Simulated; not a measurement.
# Ca2Al2Se5: complex band structure

Aim: relax a made-up compound, Ca2Al2Se5, and see how good a tunnel barrier it would be. It is built by putting Ca for Mg in the Mg2Al2Se5 structure of space group P-3m1, with the volume rescaled by atomic radii. The parent structure comes from the Materials Project.

Program: an electronic-structure code. Level of theory: r2SCAN DFT, plane waves, PAW files, in the first sound run; inputs show where later runs differ. Results are calculated unless marked as measured.

Most raw output is cut from this account.

The structure was built from a prototype and need not be the compound's stable phase.

## (1) The structure

The structure is trigonal, space group P-3m1 (No. 164). The conventional cell has a = 4.046 Å, b = 4.046 Å, c = 17.002 Å, α = 90.00°, β = 90.00°, γ = 120.00°. Ca has 6 Se at 2.77 to 2.86 Å nearest. Al has 4 Se at 2.38 to 2.58 Å nearest. Nearest to Se lie 3 Al at 2.58 Å. Nearest to Se lie 1 Al at 2.38 Å and 3 Ca at 2.77 Å. Nearest to Se lie 6 Ca at 2.86 Å. It derives from Mg2Al2Se5. Ca for Mg in the Mg2Al2Se5 structure of space group P-3m1. Farther neighbours and most contacts between anions are not listed.

Coordinates:

```cif
data_structure
_symmetry_space_group_name_H-M 'P-3m1'
_symmetry_Int_Tables_number 164
_cell_length_a 4.0457
_cell_length_b 4.0457
_cell_length_c 17.0016
_cell_angle_alpha 90.000
_cell_angle_beta 90.000
_cell_angle_gamma 120.000
_cell_volume 240.99
loop_
_atom_site_label
_atom_site_type_symbol
_atom_site_symmetry_multiplicity
_atom_site_Wyckoff_symbol
_atom_site_fract_x
_atom_site_fract_y
_atom_site_fract_z
_atom_site_occupancy
Ca1 Ca 2 d 0.33333 0.66667 0.59683 1
Al1 Al 2 d 0.33333 0.66667 0.17597 1
Se1 Se 2 d 0.66667 0.33333 0.11175 1
Se2 Se 2 d 0.66667 0.33333 0.68406 1
Se3 Se 1 b 0.00000 0.00000 0.50000 1
```

## (2) Cell and atoms at rest

The substituted atoms don't fit the parent's cell, so cell and atoms relax together. A small smearing keeps the run stable in case the gap closes on the way.

Input file input.yaml:

```yaml
crystal:
  lattice:
    - [4.0456797027, 0.0, 0.0]
    - [-2.0228398514, 3.5036613981, 0.0]
    - [0.0, 0.0, 17.001607709]
  atoms:
    - { symbol: Ca, position: [0.3333333333, 0.6666666667, 0.59683117] }
    - { symbol: Ca, position: [0.6666666667, 0.3333333333, 0.40316883] }
    - { symbol: Al, position: [0.3333333333, 0.6666666667, 0.175973] }
    - { symbol: Al, position: [0.6666666667, 0.3333333333, 0.824027] }
    - { symbol: Se, position: [0.6666666667, 0.3333333333, 0.11174943] }
    - { symbol: Se, position: [0.3333333333, 0.6666666667, 0.88825057] }
    - { symbol: Se, position: [0.6666666667, 0.3333333333, 0.68405651] }
    - { symbol: Se, position: [0.3333333333, 0.6666666667, 0.31594349] }
    - { symbol: Se, position: [0.0, 0.0, 0.5] }
kpoints:
  mp_grid: { grid: [6, 6, 2] }
scf:
  occupations: { method: gaussian, width: 0.03 }
hamiltonian:
  xc: r2scan
output:
  forces: true
  stress: true
relax:
  f_tol: 0.02
  max_steps: 60
  cell: {}
```

Launch:

```console
$ dft run input.yaml --threads 2 --pin off --max-ram 4096MiB --backend cpu --events-out ev --progress --plain --runs-dir out
```

Elapsed: 60 s, on 2 threads of Intel Xeon Platinum 8488C (Sapphire Rapids), shared host; peak memory 1.2 GiB; 1.9 min of CPU time.

The steps of the relaxation:

```csv
step,energy less that of the first step (eV),largest force component (eV/Å),pressure (GPa),volume (Å³)
1,0.0000,1.9226,0.18,240.99
2,-0.3641,0.4608,-0.56,247.44
3,-0.4052,0.1433,-0.10,238.03
4,-0.4200,0.0269,-0.10,239.46
5,-0.4213,0.0132,-0.03,238.20
6,-0.4216,0.0064,0.02,237.22
7*,-0.4214,0.0064,0.02,237.22
```

Relaxation steps marked * repeat the geometry before them on a plane-wave basis chosen anew for their cell, so energy and pressure can jump there.

The run keeps the 12 symmetry operations that it works with, so distortions that break them were not tested.

```
conventional cell, symmetrised  before   after  change
                         a (Å)   4.046   4.023  -0.6 %
                         b (Å)   4.046   4.023  -0.6 %
                         c (Å)  17.002  16.927  -0.4 %
              volume (Å³/atom)   26.78   26.36  -1.6 %
```

The atoms that moved most (Å, as changes of fractional coordinates times the final cell):

```csv
atom,dx,dy,dz,length
Se7,0.000,0.000,0.313,0.313
Se8,0.000,0.000,-0.313,0.313
Al3,0.000,0.000,-0.225,0.225
Al4,0.000,0.000,0.225,0.225
Se6,0.000,0.000,0.127,0.127
Se5,0.000,0.000,-0.127,0.127
Ca2,0.000,0.000,-0.127,0.127
Ca1,0.000,0.000,0.127,0.127
```

Numbers from this step:

| Property | Result |
| --- | --- |
| free energy | -32128.5602 eV |
| Fermi energy | 6.566 eV |
| pressure | 0.01676 GPa |

The largest force component on a free atom ends at 0.0064 eV/Å.

## (3) Band edges

The energy window and the wavevectors of the next steps follow from the band edges, so these are searched first, off the mesh as well.

Input file input.yaml:

```yaml
crystal:
  lattice:
    - [4.0227768197, 0.0, 0.0]
    - [-2.0113884099, 3.4838269196, 0.0]
    - [0.0, 0.0, 16.9267130394]
  atoms:
    - { symbol: Ca, position: [0.3333333333, 0.6666666667, 0.6043356559] }
    - { symbol: Ca, position: [0.6666666667, 0.3333333333, 0.3956643441] }
    - { symbol: Al, position: [0.3333333333, 0.6666666667, 0.1627026451] }
    - { symbol: Al, position: [0.6666666667, 0.3333333333, 0.8372973549] }
    - { symbol: Se, position: [0.6666666667, 0.3333333333, 0.1042207132] }
    - { symbol: Se, position: [0.3333333333, 0.6666666667, 0.8957792868] }
    - { symbol: Se, position: [0.6666666667, 0.3333333333, 0.7025633683] }
    - { symbol: Se, position: [0.3333333333, 0.6666666667, 0.2974366317] }
    - { symbol: Se, position: [0.0, 0.0, 0.5] }
kpoints:
  mp_grid: { grid: [6, 6, 2] }
  band_path: { path: [VBM, CBM], npoints: 30 }
scf:
  occupations: { method: fixed }
hamiltonian:
  xc: r2scan
output:
  eigenvalues: true
  write_potential: true
  write_density: true
  volumetric_format: npy
  elf: true
```

Run time: 39 s. Hardware: 2 threads; peak memory 1.1 GiB; 77 s of CPU time.

Numbers from this step:

| Quantity | Value |
| --- | --- |
| Fermi energy | 5.904 eV |
| gap on the k-mesh | 1.323 eV |
| gap on path | 1.323 eV, by band count; negative where bands overlap |
| direct gap on path | 1.323 eV |
| edge places on path | 0, 0 1/A along the path |

Levels at VBM (eV): -4.89, -4.83, -2.62, -2.43, -2.31, -2.31, -2.23, -2.23, -1.04, -0.99, -0.99, -0.42, -0.42, 0.00, 0.00, 1.32, 1.69, 4.00, 4.35, 4.35, 4.49, 4.49, 4.70, 4.70, 4.71, 4.82.

Valence density in the ac plane at fractional y = 0.333, with atoms of Ca and Al and Se within 0.2 Å of it. It is the smooth field of the valence electrons, not physical close to the nuclei.

Ten steps, logarithmic in the rise over the least value, from '0' (0 e/Å³) to '9' (28 e/Å³), each cell a mean:
```
00000000000000
00000000000000
11111110000001
11111110000011
00000000111000
00000011222210
00000124798521
00000124788521
00000011222110
00000000000000
00110000000000
11111000000000
11111000000000
00000013454310
00000024666531
00000012333210
11111000000000
01110000000000
00000000000000
00000001111100
10000123566421
10000124899631
00000012343211
00000000000000
```
Columns run along a (4.0 Å), rows up along c (16.9 Å). Atoms in or near the plane, at fractional coordinates: Ca at (0.67, 0.40), Al at (0.67, 0.84), Se at (0.67, 0.10), Se at (0.67, 0.70).

Electrostatic potential energy in the ac plane at fractional y = 0.333, with atoms of Ca and Al and Se within 0.2 Å of it. With pseudopotentials it is smooth inside the atoms' cores, unlike the true potential.

Values in eV, 24 rows by 14 columns, each cell a mean:
```
 11  10  10  10  10  11  11  11  10  10  10  11  11  11
  8   8   7   7   8   9   9   8   8   7   8   8   9   9
  6   5   5   5   6   6   4  -1  -5  -7  -6  -3   3   5
  6   7   7   7   6   4  -5 -12  -7  -3  -5 -11  -8   1
  8   9  10   9   8   6  -1  -8  -9  -7  -8  -9  -3   4
 10  11  11  11  10   9   6   2  -4  -6  -5  -1   5   8
 10  11  11  11  10   8  -3 -11  -6  -4  -5 -10  -6   5
  9   9   9   9   9   7  -3 -10  -6  -3  -5 -10  -6   4
  7   6   5   5   6   7   7   4   0  -1   0   3   6   7
  5   4   3   3   5   6   8   8   9   9   9   9   8   7
  7   6   6   6   7   8   9   9  10  10  10  10   9   8
  8   7   6   6   8   9  10  10  10  10  10  10  10   9
  8   8   7   8   8   8   8   7   5   4   5   6   7   8
  7   9   9   9   8   5  -1  -9 -14 -15 -14 -11  -3   4
  6   8   9   9   7   3  -8 -16 -17 -17 -17 -17 -11   0
  8   9   9   9   8   7   3  -3  -9 -10  -9  -6   2   5
  9   8   7   7   8   9   9   8   8   7   7   8   9   9
 10   9   8   8   9  10  11  11  11  11  11  11  11  10
  9   8   8   8   9  10  10  11  11  11  11  11  10  10
  6   5   4   4   6   7   8   8   7   6   6   7   8   8
  5   5   4   4   5   5   0  -8 -10  -9 -10 -10  -3   4
  7   8   8   8   7   5  -8 -13  -4  -1  -2 -10 -11   1
  9  10  10  10  10   9   5  -2  -6  -7  -7  -4   3   8
 11  11  11  11  11  11  10  10  10   9  10  10  10  11
```
Columns run along a (4.0 Å; values clipped at the 3rd and 97th percentile), rows up along c (16.9 Å). Atoms in or near the plane, at fractional coordinates: Ca at (0.67, 0.40), Al at (0.67, 0.84), Se at (0.67, 0.10), Se at (0.67, 0.70).

ELF in the ac plane at fractional y = 0.333, with atoms of Ca and Al and Se within 0.2 Å of it. It is the smooth field of the valence electrons, not physical close to the nuclei.

Ten even steps from '0' (0.02) to '9' (0.85), each cell a mean:
```
23432100000000
67776531000124
87778875211467
77667763000167
21112344333443
30002579999986
73016898535798
72016999645899
10001368888874
00000001222100
33333310000012
88998742000146
78988620000024
24542026899731
00110069999972
46775213676511
89999741000036
78887631000025
34543200000001
32223456666654
75237898767899
73126898424798
41003699999997
00000135787642
```
Columns run along a (4.0 Å), rows up along c (16.9 Å). Atoms in or near the plane, at fractional coordinates: Ca at (0.67, 0.40), Al at (0.67, 0.84), Se at (0.67, 0.10), Se at (0.67, 0.70).

The searched edges give 1.32 eV, as on the mesh.

## (4) Complex bands

This step: r2SCAN DFT, plane waves, PAW files; complex bands by layer matching along the plane's normal.

The same crystal is laid in a cell whose first two vectors span the (001) plane (indices of the standard conventional cell, whose axes can be ordered otherwise than in the bulk input). At fixed energy and wavevector in the plane the solver finds all kz, real and complex. A few wavevectors are listed, (0, 0) and (0.5, 0) in units of the plane's reciprocal vectors; the slowest state needn't be among them.

Input file input.yaml:

```yaml
crystal:
  lattice:
    - [4.02277682, 0.0, 0.0]
    - [2.01138841, 3.48382692, 0.0]
    - [0.0, 0.0, 16.926713039]
  atoms:
    - { symbol: Ca, position: [0.6666666667, 0.6666666667, 0.6043356559] }
    - { symbol: Ca, position: [0.3333333333, 0.3333333333, 0.3956643441] }
    - { symbol: Al, position: [0.6666666667, 0.6666666667, 0.1627026451] }
    - { symbol: Al, position: [0.3333333333, 0.3333333333, 0.8372973549] }
    - { symbol: Se, position: [0.3333333333, 0.3333333333, 0.1042207132] }
    - { symbol: Se, position: [0.6666666667, 0.6666666667, 0.8957792868] }
    - { symbol: Se, position: [0.3333333333, 0.3333333333, 0.7025633683] }
    - { symbol: Se, position: [0.6666666667, 0.6666666667, 0.2974366317] }
    - { symbol: Se, position: [0.0, 0.0, 0.5] }
kpoints:
  mp_grid: { grid: [8, 8, 2] }
scf:
  occupations: { method: fixed }
hamiltonian:
  xc: r2scan
output:
  eigenvalues: true
  transmission:
    leads: [[0, 0]]
    kpoints: [[0.0, 0.0], [0.5, 0.0]]
    e_range: [-1.0, 2.32]
    de: 0.07
```

Run time: 28 s. Hardware: 2 threads; peak memory 1.1 GiB; 55 s of CPU time.

Numbers from this step:

- free energy: -32128.5642 eV
- gap on the k-mesh: 1.322 eV
- level to which the leads are filled: 0.6610 eV from the Fermi level
- decay constant at the filling level, zone centre: 0.1827 Å⁻¹
- decay constant at the filling level, slowest listed point: 0.1827 Å⁻¹

K parallel (0, 0); values up to 1.065 1/Å, a degenerate pair printed once or twice; energies at which all values exceed this have no row. Table of Im kz of the slowest decaying states by energy, zero at the highest filled level on the SCF mesh:

```csv
energy (eV),decay 1 (Å⁻¹),decay 2 (Å⁻¹),decay 3 (Å⁻¹),decay 4 (Å⁻¹)
-1.00,0.0475,0.202,1.05,-
-0.86,0.0961,0.353,1.04,-
-0.72,0.124,0.366,1.03,-
-0.58,0.144,0.343,1.01,-
-0.44,0.159,0.231,0.998,-
-0.37,0.165,0.270,0.991,-
-0.23,0.175,0.337,0.977,-
-0.09,0.183,0.326,0.963,-
-0.02,0.186,0.252,0.955,-
0.05,0.188,0.323,0.948,-
0.19,0.191,0.426,0.933,1.05
0.33,0.192,0.479,0.918,1.03
0.47,0.190,0.519,0.902,1.01
0.61,0.186,0.554,0.887,0.980
0.68,0.183,0.570,0.878,0.965
0.82,0.173,0.604,0.862,0.932
0.96,0.159,0.644,0.845,0.888
1.10,0.135,0.708,0.818,0.828
1.24,0.0907,0.711,0.806,0.810
1.38,0.660,0.791,0.846,1.06
1.52,0.0530,0.633,0.771,0.859
1.66,0.613,0.747,0.863,0.996
1.73,0.122,0.605,0.732,0.863
1.87,0.317,0.590,0.656,0.86
2.01,0.277,0.576,0.765,0.854
2.15,0.260,0.563,0.714,0.847
2.29,0.257,0.549,0.686,0.837
```

K parallel (0.5, 0); values up to 1.065 1/Å, a degenerate pair printed once or twice; energies at which all values exceed this have no row. The Im kz of the slowest decaying states by energy, zero at the highest filled level on the SCF mesh:

| energy (eV) | decay 1 (Å⁻¹) | decay 2 (Å⁻¹) | decay 3 (Å⁻¹) | decay 4 (Å⁻¹) |
| --- | --- | --- | --- | --- |
| -1.00 | 0.201 | 0.308 | 0.360 | 0.906 |
| -0.79 | 0.101 | 0.240 | 0.372 | 0.884 |
| -0.51 | 0.274 | 0.383 | 0.396 | 0.854 |
| -0.30 | 0.291 | 0.387 | 0.470 | 0.831 |
| -0.09 | 0.304 | 0.389 | 0.516 | 0.807 |
| -0.02 | 0.307 | 0.389 | 0.528 | 0.799 |
| 0.19 | 0.315 | 0.387 | 0.556 | 0.774 |
| 0.40 | 0.320 | 0.383 | 0.576 | 0.748 |
| 0.68 | 0.322 | 0.372 | 0.595 | 0.711 |
| 0.89 | 0.320 | 0.361 | 0.604 | 0.682 |
| 1.10 | 0.316 | 0.345 | 0.610 | 0.652 |
| 1.38 | 0.305 | 0.314 | 0.609 | 0.613 |
| 1.59 | 0.279 | 0.292 | 0.576 | 0.613 |
| 1.80 | 0.224 | 0.270 | 0.541 | 0.611 |
| 2.08 | 0.0539 | 0.179 | 0.494 | 0.605 |
| 2.29 | 0.149 | 0.242 | 0.459 | 0.598 |

At +0.68 eV, the grid energy nearest the filling level (the middle of the gap on the SCF mesh), the slowest state at the listed wavevectors decays with κ = 0.183 Å⁻¹, its amplitude falling by e over 5.5 Å. Through 1 nm of this crystal that state's transmission falls by exp(−2 × 0.183 Å⁻¹ × 10 Å) = 0.026.

[end of part 1 of 2]

[Logs are printed without paths, hosts, clocks, repeated set-up lines and the standing remarks that a program may print on its own settings, such as how far it seeks lower states.]

[Hosts, paths, dates, database ids (printed as entryN), source tags and the programs' standing remarks are cut or masked in the printed files.]
